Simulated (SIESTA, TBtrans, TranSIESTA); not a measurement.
# 11 atomic layers of GaAs(001), As-terminated, between Pd(100) leads (relaxed at zero bias, lead layers held): electron transport

A study of how the conductance of 11 atomic layers of GaAs(001), As-terminated, between Pd(100) leads (relaxed at zero bias, lead layers held) changes with the level of theory. The current runs along the third cell vector; the first and last atoms are layers of the leads.

Program: SIESTA 5.4.2, TranSIESTA 5.4.2 and TBtrans 5.4.2. Level of theory: PBE, numerical atomic orbitals (DZP), PseudoDojo norm-conserving files converted to PSML; other levels are named step by step, in the first sound run; inputs show where later runs differ. Results are calculated unless marked as measured.

This is a report of a sequence of runs, with most program output left out.

In doubt: a PseudoDojo file used here is known to give poor structures and forces, which bears on pressures, cells, forces and phonons.

## (1) The starting structure

The cell holds 37 atoms: 26 Pd, 6 As and 5 Ga. Cell: a = 3.940 Å, b = 3.940 Å, c = 41.990 Å, α = 90.0°, β = 90.0°, γ = 90.0°. Regions: left electrode layer, 8 atoms (8 Pd); scattering region, 21 atoms (10 Pd, 6 As and 5 Ga); right electrode layer, 8 atoms (8 Pd). The structure's axis is c.

## (2) Relaxing the channel

The cell was put together by a script, and a conductance hangs on how the channel binds, so the channel relaxes first, in a cell of fixed length. The input lists the atoms that are held; the electrode layers are among them, since they must match the electrode run.

RELAX.fdf

```
SystemLabel RELAX
NumberOfAtoms 37
NumberOfSpecies 3
%block ChemicalSpeciesLabel
  1 46 Pd
  2 33 As
  3 31 Ga
%endblock ChemicalSpeciesLabel
LatticeConstant 1.0 Ang
%block LatticeVectors
  3.940000 0.000000 0.000000
  0.000000 3.940000 0.000000
  0.000000 0.000000 41.990242
%endblock LatticeVectors
AtomicCoordinatesFormat Ang
%block AtomicCoordinatesAndAtomicSpecies
  0.000000 0.000000 0.985000 1
  1.970000 1.970000 0.985000 1
  1.970000 0.000000 2.955000 1
  0.000000 1.970000 2.955000 1
  0.000000 0.000000 4.925000 1
  1.970000 1.970000 4.925000 1
  1.970000 0.000000 6.895000 1
  0.000000 1.970000 6.895000 1
  0.000000 0.000000 8.865000 1
  1.970000 1.970000 8.865000 1
  1.970000 0.000000 10.835000 1
  0.000000 1.970000 10.835000 1
  0.000000 0.000000 12.622372 2
  1.970000 0.000000 14.099922 3
  1.970000 1.970000 15.577472 2
  0.000000 1.970000 17.055021 3
  0.000000 0.000000 18.532571 2
  1.970000 0.000000 20.010121 3
  1.970000 1.970000 21.487670 2
  0.000000 1.970000 22.965220 3
  0.000000 0.000000 24.442770 2
  1.970000 0.000000 25.920319 3
  1.970000 1.970000 27.397869 2
  1.970000 0.000000 29.185242 1
  0.000000 1.970000 29.185242 1
  0.000000 0.000000 31.155242 1
  1.970000 1.970000 31.155242 1
  1.970000 0.000000 33.125242 1
  0.000000 1.970000 33.125242 1
  0.000000 0.000000 35.095242 1
  1.970000 1.970000 35.095242 1
  1.970000 0.000000 37.065242 1
  0.000000 1.970000 37.065242 1
  0.000000 0.000000 39.035242 1
  1.970000 1.970000 39.035242 1
  1.970000 0.000000 41.005242 1
  0.000000 1.970000 41.005242 1
%endblock AtomicCoordinatesAndAtomicSpecies
XC.Functional GGA
XC.Authors PBE
PAO.BasisSize DZP
PAO.EnergyShift 0.01 Ry
PAO.SplitNorm 0.15
Mesh.Cutoff 250 Ry
ElectronicTemperature 800 K
Spin non-polarized
MaxSCFIterations 70
SCF.MustConverge true
SCF.DM.Tolerance 0.001
SCF.H.Tolerance 0.01 eV
SCF.Mixer.Method Pulay
SCF.Mixer.Weight 0.05
SCF.Mixer.History 10
WriteMullikenPop 1
%block kgrid.MonkhorstPack
  5 0 0 0.0
  0 5 0 0.0
  0 0 1 0.0
%endblock kgrid.MonkhorstPack
Diag.ParallelOverK true
MD.TypeOfRun Broyden
MD.Steps 16
MD.MaxForceTol 0.08 eV/Ang
MD.MaxDispl 0.15 Ang
Geometry.Must.Converge false
WriteForces true
WriteMDXmol true
%block Geometry.Constraints
  atom [1 -- 8]
  atom [30 -- 37]
%endblock Geometry.Constraints
```

Run with:

```bash
> OMP_NUM_THREADS=1 mpirun -n 4 siesta RELAX.fdf > relax.out
```

Wall time 11 min (4 MPI ranks of Arm Neoverse V2, shared host); peak memory 1.6 GiB.

The steps of the relaxation:

```tsv
step	energy less that of the first step (eV)
1	0.0000
2	-0.1714
3	-0.4146
4	-0.4027
```

The atoms that moved most (Å):

```tsv
atom	dx	dy	dz	length
As13	0.000	0.000	-0.138	0.138
As23	0.000	0.000	0.138	0.138
Pd12	0.000	0.000	0.103	0.103
Pd25	0.000	0.000	-0.102	0.102
Pd9	0.000	0.000	0.033	0.033
Pd27	0.000	0.000	-0.032	0.032
Pd24	0.000	0.000	0.026	0.026
Pd11	0.000	0.000	-0.025	0.025
```

Final coordinates:

```xyz
37
Lattice="3.9400 0.0000 0.0000 0.0000 3.9400 0.0000 0.0000 0.0000 41.9902" Properties=species:S:1:pos:R:3 pbc="T T T"
Pd    0.0000    0.0000    0.9850
Pd    1.9700    1.9700    0.9850
Pd    1.9700    0.0000    2.9550
Pd    0.0000    1.9700    2.9550
Pd    0.0000    0.0000    4.9250
Pd    1.9700    1.9700    4.9250
Pd    1.9700    0.0000    6.8950
Pd    0.0000    1.9700    6.8950
Pd    0.0000    0.0000    8.8981
Pd    1.9700    1.9700    8.8518
Pd    1.9700    0.0000   10.8098
Pd    0.0000    1.9700   10.9376
As    0.0000    0.0000   12.4841
Ga    1.9700    0.0000   14.1041
As    1.9700    1.9700   15.5872
Ga    0.0000    1.9700   17.0674
As    0.0000    0.0000   18.5359
Ga    1.9700    0.0000   20.0102
As    1.9700    1.9700   21.4851
Ga    0.0000    1.9700   22.9531
As    0.0000    0.0000   24.4332
Ga    1.9700    0.0000   25.9159
As    1.9700    1.9700   27.5356
Pd    1.9700    0.0000   29.2108
Pd    0.0000    1.9700   29.0828
Pd    0.0000    0.0000   31.1706
Pd    1.9700    1.9700   31.1235
Pd    1.9700    0.0000   33.1213
Pd    0.0000    1.9700   33.1359
Pd    0.0000    0.0000   35.0952
Pd    1.9700    1.9700   35.0952
Pd    1.9700    0.0000   37.0652
Pd    0.0000    1.9700   37.0652
Pd    0.0000    0.0000   39.0352
Pd    1.9700    1.9700   39.0352
Pd    1.9700    0.0000   41.0052
Pd    0.0000    1.9700   41.0052
```

Numbers from this step:

```
free energy                            : -123545.9240 eV
Fermi energy                           : -4.782 eV
orbitals                               : 692
largest force component on a free atom : 0.05987 eV/Å
geometry steps                         : 5
```

The path lists 4 of the run's 5 geometries; the energy of the last one is missing from the table. From the first geometry to the last the energy changes by -0.429 eV.

## (3) Bulk run of the lead

This step: PBE, numerical atomic orbitals (DZP), PseudoDojo norm-conserving files converted to PSML; periodic bulk run (SIESTA 5.4.2).

System of this step: principal layer of the lead. Symmetry: Fm-3m, No. 225, cubic system. Conventional cell: a = 3.940 Å, b = 3.940 Å, c = 3.940 Å, α = 90.00°, β = 90.00°, γ = 90.00°. Nearest to Pd lie 12 Pd at 2.79 Å.

First the electrode alone: a periodic run of one principal layer, saved for the self-energies. Its Fermi level is the reference for all that follows.

ELEC.fdf

```
SystemLabel ELEC
NumberOfAtoms 8
NumberOfSpecies 3
%block ChemicalSpeciesLabel
  1 46 Pd
  2 33 As
  3 31 Ga
%endblock ChemicalSpeciesLabel
LatticeConstant 1.0 Ang
%block LatticeVectors
  3.940000 0.000000 0.000000
  0.000000 3.940000 0.000000
  0.000000 0.000000 7.880000
%endblock LatticeVectors
AtomicCoordinatesFormat Ang
%block AtomicCoordinatesAndAtomicSpecies
  0.000000 0.000000 0.985000 1
  1.970000 1.970000 0.985000 1
  1.970000 0.000000 2.955000 1
  0.000000 1.970000 2.955000 1
  0.000000 0.000000 4.925000 1
  1.970000 1.970000 4.925000 1
  1.970000 0.000000 6.895000 1
  0.000000 1.970000 6.895000 1
%endblock AtomicCoordinatesAndAtomicSpecies
XC.Functional GGA
XC.Authors PBE
PAO.BasisSize DZP
PAO.EnergyShift 0.01 Ry
PAO.SplitNorm 0.15
Mesh.Cutoff 300 Ry
ElectronicTemperature 300 K
Spin non-polarized
MaxSCFIterations 200
SCF.MustConverge true
SCF.DM.Tolerance 0.0001
SCF.H.Tolerance 0.001 eV
SCF.Mixer.Method Pulay
SCF.Mixer.Weight 0.05
SCF.Mixer.History 10
WriteMullikenPop 1
%block kgrid.MonkhorstPack
  8 0 0 0.0
  0 8 0 0.0
  0 0 12 0.0
%endblock kgrid.MonkhorstPack
Diag.ParallelOverK true
TS.HS.Save true
TS.DE.Save true
```

Run with:

```bash
> OMP_NUM_THREADS=1 mpirun -n 4 siesta ELEC.fdf > dzp.lead.out
```

Elapsed: 27 s, on 4 MPI ranks; peak memory 0.9 GiB.

Numbers from this step:

- free energy: -29486.8948 eV
- Fermi energy: -5.536 eV
- orbitals: 152
- largest coupling past the next principal layer: 0 eV

SIESTA lists orbital radii in bohr. The longest on the lead's atoms, 7.50 bohr, is 3.97 Å, so two such orbitals overlap up to 7.94 Å; the nearest atoms of layers two apart are 10.05 Å apart. The projectors of the pseudopotentials let the Hamiltonian reach a little farther than the overlap.

A principal layer may touch only the next one. The stored Hamiltonian has no element past the next layer.

## (4) Self-consistent junction, 0 V

This step: PBE, numerical atomic orbitals (DZP), PseudoDojo norm-conserving files converted to PSML; open system by non-equilibrium Green functions (TranSIESTA 5.4.2).

System of this step: 11 atomic layers of GaAs(001), As-terminated, between Pd(100) leads as built, then relaxed. The cell holds 37 atoms: 26 Pd, 6 As and 5 Ga. Cell: a = 3.940 Å, b = 3.940 Å, c = 41.990 Å, α = 90.0°, β = 90.0°, γ = 90.0°. Regions: left electrode layer, 8 atoms (8 Pd); scattering region, 21 atoms (10 Pd, 6 As and 5 Ga); right electrode layer, 8 atoms (8 Pd). The structure's axis is c.

The scattering region is made self-consistent with the leads attached; the density comes from a contour in the complex plane, and the charge is free to flow in or out.

DEV.fdf

```
SystemLabel DEV
NumberOfAtoms 37
NumberOfSpecies 3
%block ChemicalSpeciesLabel
  1 46 Pd
  2 33 As
  3 31 Ga
%endblock ChemicalSpeciesLabel
LatticeConstant 1.0 Ang
%block LatticeVectors
  3.940000 0.000000 0.000000
  0.000000 3.940000 0.000000
  0.000000 0.000000 41.990242
%endblock LatticeVectors
AtomicCoordinatesFormat Ang
%block AtomicCoordinatesAndAtomicSpecies
  0.000000 0.000000 0.985000 1
  1.970000 1.970000 0.985000 1
  1.970000 0.000000 2.955000 1
  0.000000 1.970000 2.955000 1
  0.000000 0.000000 4.925000 1
  1.970000 1.970000 4.925000 1
  1.970000 0.000000 6.895000 1
  0.000000 1.970000 6.895000 1
  0.000000 0.000000 8.898115 1
  1.970000 1.970000 8.851780 1
  1.970000 -0.000000 10.809752 1
  0.000000 1.970000 10.937600 1
  -0.000000 -0.000000 12.484055 2
  1.970000 0.000000 14.104060 3
  1.970000 1.970000 15.587205 2
  0.000000 1.970000 17.067426 3
  -0.000000 0.000000 18.535911 2
  1.970000 0.000000 20.010206 3
  1.970000 1.970000 21.485055 2
  -0.000000 1.970000 22.953090 3
  -0.000000 0.000000 24.433216 2
  1.970000 -0.000000 25.915875 3
  1.970000 1.970000 27.535567 2
  1.970000 0.000000 29.210768 1
  0.000000 1.970000 29.082831 1
  0.000000 0.000000 31.170592 1
  1.970000 1.970000 31.123535 1
  1.970000 0.000000 33.121293 1
  -0.000000 1.970000 33.135895 1
  0.000000 0.000000 35.095242 1
  1.970000 1.970000 35.095242 1
  1.970000 0.000000 37.065242 1
  0.000000 1.970000 37.065242 1
  0.000000 0.000000 39.035242 1
  1.970000 1.970000 39.035242 1
  1.970000 0.000000 41.005242 1
  0.000000 1.970000 41.005242 1
%endblock AtomicCoordinatesAndAtomicSpecies
XC.Functional GGA
XC.Authors PBE
PAO.BasisSize DZP
PAO.EnergyShift 0.01 Ry
PAO.SplitNorm 0.15
Mesh.Cutoff 300 Ry
ElectronicTemperature 300 K
Spin non-polarized
MaxSCFIterations 200
SCF.MustConverge true
SCF.DM.Tolerance 0.002
SCF.H.Tolerance 0.03 eV
TS.SCF.DM.Tolerance 0.0001
TS.SCF.H.Tolerance 2.205e-04 Ry
SCF.Mixer.Method Pulay
SCF.Mixer.Weight 0.05
SCF.Mixer.History 10
WriteMullikenPop 1
%block kgrid.MonkhorstPack
  8 0 0 0.0
  0 8 0 0.0
  0 0 2 0.0
%endblock kgrid.MonkhorstPack
%block TS.Elecs
  Left
  Right
%endblock TS.Elecs
%block TS.Elec.Left
  HS ELEC.TSHS
  DM-init bulk
  chemical-potential Left
  semi-inf-direction -A3
  electrode-position 1
  bulk true
  Eta 0.0001 eV
  Out-of-core false
  tbt.Out-of-core false
%endblock TS.Elec.Left
%block TS.Elec.Right
  HS ELEC.TSHS
  DM-init bulk
  chemical-potential Right
  semi-inf-direction +A3
  electrode-position end -1
  bulk true
  Eta 0.0001 eV
  Out-of-core false
  tbt.Out-of-core false
%endblock TS.Elec.Right
%block TS.ChemPots
  Left
  Right
%endblock TS.ChemPots
%block TS.ChemPot.Left
  mu V/2
  contour.eq
    begin
      C-Left
      T-Left
    end
%endblock TS.ChemPot.Left
%block TS.Contour.C-Left
  part circle
  from -110.0 eV + V/2 to -10 kT + V/2
  points 40
  method g-legendre
%endblock TS.Contour.C-Left
%block TS.Contour.T-Left
  part tail
  from prev to inf
  points 10
  method g-fermi
%endblock TS.Contour.T-Left
%block TS.ChemPot.Right
  mu -V/2
  contour.eq
    begin
      C-Right
      T-Right
    end
%endblock TS.ChemPot.Right
%block TS.Contour.C-Right
  part circle
  from -110.0 eV - V/2 to -10 kT - V/2
  points 40
  method g-legendre
%endblock TS.Contour.C-Right
%block TS.Contour.T-Right
  part tail
  from prev to inf
  points 10
  method g-fermi
%endblock TS.Contour.T-Right
TS.Elecs.Neglect.Principal true
TS.Contours.Eq.Pole 2.5 eV
%block TS.Contours.nEq
  neq
%endblock TS.Contours.nEq
%block TS.Contour.nEq.neq
  part line
  from -|V|/2 - 5 kT to |V|/2 + 5 kT
  delta 0.02 eV
  method mid-rule
%endblock TS.Contour.nEq.neq
Diag.ParallelOverK true
SaveElectrostaticPotential true
DM.UseSaveDM true
SolutionMethod transiesta
TS.Voltage 0 eV
TS.SCF.dQ.Converge false
TS.Contours.nEq.Eta 0.005 eV
```

Run with:

```bash
> OMP_NUM_THREADS=1 mpirun -n 4 siesta DEV.fdf > dzp.scf0.out
```

Elapsed: 34 min, on 4 MPI ranks; peak memory 1.8 GiB.

The run finished; it serves as a test, and its numbers are not taken as the result.

The cycle met its tolerances with 336 electrons missing, so this case is not a sound solution and its transmission is not used. The charge balance is the check that shows it.

## (5) The junction at zero bias, case periodic cell

This step: PBE, numerical atomic orbitals (DZP), PseudoDojo norm-conserving files converted to PSML; periodic run of the junction (SIESTA 5.4.2).

Changed here: periodic cell. A periodic run needs no contour and no self-energies in its cycle; at zero bias it agrees with the open one where the leads screen well.

DEV.fdf, as its differences from that of step 4:

```diff
@@ -64,6 +64,4 @@
 SCF.MustConverge true
-SCF.DM.Tolerance 0.002
-SCF.H.Tolerance 0.03 eV
-TS.SCF.DM.Tolerance 0.0001
-TS.SCF.H.Tolerance 2.205e-04 Ry
+SCF.DM.Tolerance 0.0001
+SCF.H.Tolerance 0.001 eV
 SCF.Mixer.Method Pulay
@@ -161,5 +159,3 @@
 DM.UseSaveDM true
-SolutionMethod transiesta
-TS.Voltage 0 eV
-TS.SCF.dQ.Converge false
-TS.Contours.nEq.Eta 0.005 eV
+SolutionMethod diagon
+TS.HS.Save true
```

Run with:

```bash
> OMP_NUM_THREADS=1 mpirun -n 4 siesta DEV.fdf > periodic.scf0.out
```

The job ended after 18 min (4 MPI ranks; peak memory 1.8 GiB).

Counted from each run's Fermi level, the end layer's on-site energies lie 0.012 eV from those of the bulk electrode, a small step on average.

## (6) Transmission at zero bias

This step: PBE, numerical atomic orbitals (DZP), PseudoDojo norm-conserving files converted to PSML; Hamiltonian of the periodic cell between leads' self-energies (TBtrans 5.4.2).

T(E) comes from the Green function of the saved Hamiltonian with both leads attached, energy by energy.

TBT.fdf

```
TS.Voltage 0 eV
TBT.HS DEV.TSHS
%block TBT.k
  14 0 0 0.0
  0 14 0 0.0
  0 0 1 0.0
%endblock TBT.k
%block TBT.Contour.line
  from -0.62 eV to 0.62 eV
  delta 0.04 eV
  method mid-rule
%endblock TBT.Contour.line
TBT.T.Bulk true
TBT.DOS.Gf true
TBT.T.Eig 0
TBT.Elecs.Eta 0.0001 eV
%include DEV.fdf
```

Run with:

```bash
> OMP_NUM_THREADS=1 mpirun -n 4 tbtrans TBT.fdf > periodic.tbt0.out
```

It took 4.8 min on 4 MPI ranks; peak memory 0.25 GiB.

This step gave:

- transmission at the Fermi level: 0.07050
- open channels of the lead: 3.163
- conductance: 0.06618 G₀
- conductance per area: 3.30e13 S/m²

One spin. The transmission by energy, zero at the Fermi level:

energy (eV), transmission and a bar from the least value:
```
   -0.600     0.0468 #############
   -0.560     0.0447 ###########
   -0.480     0.0417 #########
   -0.440     0.0396 ########
   -0.360     0.0455 ############
   -0.320     0.0655 #########################
   -0.240     0.0531 #################
   -0.200     0.0621 #######################
   -0.160     0.0612 ######################
   -0.120     0.0733 ##############################
   -0.080     0.0696 ############################
   -0.040     0.0647 ########################
    0.000     0.0705 ############################
    0.040     0.0607 ######################
    0.080     0.0619 #######################
    0.160     0.0734 ##############################
    0.200     0.0493 ##############
    0.240     0.0272 
    0.320     0.0340 ####
    0.360     0.0381 #######
    0.440     0.0354 #####
    0.480     0.0374 #######
    0.560     0.0450 ############
    0.600     0.0498 ###############
```

At the mean Fermi level; k in fractions of b1, b2. Transmission by k, the first 40 of 100 rows:

```tsv
k1	k2	weight	t
-0.4286	0	0.0102	0.1312
-0.3571	0	0.0102	0.08459
-0.2857	0	0.0102	0.07895
-0.2143	0	0.0102	0.01061
-0.1429	0	0.0102	0.05274
-0.07143	0	0.0102	0.6767
0	0	0.005102	0.7411
0.5	0	0.005102	0.215
-0.4286	0.07143	0.0102	0.1105
-0.3571	0.07143	0.0102	0.06265
-0.2857	0.07143	0.0102	0.1279
-0.2143	0.07143	0.0102	0.1033
-0.1429	0.07143	0.0102	0.1682
-0.07143	0.07143	0.0102	0.6483
0	0.07143	0.0102	0.6296
0.07143	0.07143	0.0102	0.6483
0.1429	0.07143	0.0102	0.1682
0.2143	0.07143	0.0102	0.1033
0.2857	0.07143	0.0102	0.1279
0.3571	0.07143	0.0102	0.06265
0.4286	0.07143	0.0102	0.1105
0.5	0.07143	0.0102	0.1961
-0.4286	0.1429	0.0102	0.00137
-0.3571	0.1429	0.0102	0.002108
-0.2857	0.1429	0.0102	0.003648
-0.2143	0.1429	0.0102	0.02536
-0.1429	0.1429	0.0102	0.06366
-0.07143	0.1429	0.0102	0.1481
0	0.1429	0.0102	0.05485
0.07143	0.1429	0.0102	0.1481
0.1429	0.1429	0.0102	0.06366
0.2143	0.1429	0.0102	0.02536
0.2857	0.1429	0.0102	0.003648
0.3571	0.1429	0.0102	0.002108
0.4286	0.1429	0.0102	0.00137
0.5	0.1429	0.0102	0.008481
-0.4286	0.2143	0.0102	3.03e-4
-0.3571	0.2143	0.0102	8.02e-6
-0.2857	0.2143	0.0102	0.002739
-0.2143	0.2143	0.0102	0.00368
```

Mulliken DOS an atom, one spin over height of the atomic layer and energy from the Fermi level.

Ten even steps from '_' (0.01 states/eV) to '@' (1.84 states/eV), each cell a mean:
```
......__________________....____
..________________________..____
::....__________________......__
..______________________________
..______________________________
....______________________..____
....______________________....__
::......________________......::
::....__________________....::::
--..______________________..--==
##--....__________________::==**
##--..____________________::==##
**--______________________--**%%
##--______________________--**@@
%%--______________________--**@@
##==______________________==##%%
%%==______________________==####
##--______________________--****
##--______________________--****
##==______________________--**++
##--______________________--++==
##--______________________--++==
```
Columns: height of the atomic layer (Å) from 8.87 to 33.1 (not evenly spaced); rows upwards: energy from the Fermi level (eV) from -0.6 to 0.6.

One spin. The open channels of the lead by energy, zero at the Fermi level:

```tsv
energy (eV)	open channels of the lead
-0.600	4.65
-0.560	4.42
-0.520	4.45
-0.480	4.57
-0.440	4.55
-0.400	4.77
-0.360	4.65
-0.320	4.73
-0.280	4.79
-0.240	4.61
-0.200	4.65
-0.160	4.95
-0.120	4.61
-0.080	4.26
-0.040	3.65
0.000	3.16
0.040	2.69
0.080	2.27
0.120	1.98
0.160	1.98
0.200	1.68
0.240	1.47
0.280	1.19
0.320	1.19
0.360	1.19
0.400	1.23
0.440	1.31
0.480	1.31
0.520	1.31
0.560	1.29
0.600	1.29
```

One spin; device region. The density of states, device by energy, zero at the Fermi level; read off at these points:

```tsv
energy (eV)	density of states, device (states/eV)
-0.600	9.93
-0.560	9.48
-0.480	11.2
-0.440	11.0
-0.360	11.2
-0.320	12.3
-0.280	13.4
-0.240	12.2
-0.200	12.5
-0.160	12.9
-0.080	11.7
-0.040	9.42
0.000	12.8
0.040	8.34
0.080	6.66
0.160	5.35
0.200	5.05
0.240	2.97
0.320	2.71
0.360	2.50
0.440	2.38
0.480	4.12
0.560	3.01
0.600	2.65
```

The conductance is 0.0662 G0. By hand: With G0 = 2e²/h = 77.48 µS, G = 0.0662 × 77.48 µS = 5.13 µS, a resistance of 195 kΩ a cell. Per area that is a resistance of 0.0303 Ω µm².

## (7) The junction at zero bias, case basis SZP, periodic cell

This step: PBE, numerical atomic orbitals (SZP), PseudoDojo norm-conserving files converted to PSML; periodic run of the junction (SIESTA 5.4.2).

Changed here: basis SZP, periodic cell. A smaller basis is cheaper as a rule and a larger one more complete; the conductance shows what that is worth. The electrode was run again at this level first.

DEV.fdf, as its differences from that of step 5:

```diff
@@ -56,3 +56,3 @@
 XC.Authors PBE
-PAO.BasisSize DZP
+PAO.BasisSize SZP
 PAO.EnergyShift 0.01 Ry
@@ -87,3 +87,3 @@
   Eta 0.0001 eV
-  Out-of-core false
+  Out-of-core true
   tbt.Out-of-core false
@@ -98,3 +98,3 @@
   Eta 0.0001 eV
-  Out-of-core false
+  Out-of-core true
   tbt.Out-of-core false
```

Run with:

```bash
> OMP_NUM_THREADS=1 mpirun -n 4 siesta DEV.fdf > szp.scf0.out
```

The job ended after 6.7 min (4 MPI ranks; peak memory 1.5 GiB).

Counted from each run's Fermi level, the end layer's on-site energies lie 0.019 eV from those of the bulk electrode, a small step on average.

(Part 1 of 2 ends here.)

[Logs are printed without paths, hosts, clocks, repeated set-up lines and the standing remarks that a program may print on its own settings, such as how far it seeks lower states.]

[Hosts, paths, dates, database ids (printed as entryN), source tags and the programs' standing remarks are cut or masked in the printed files.]
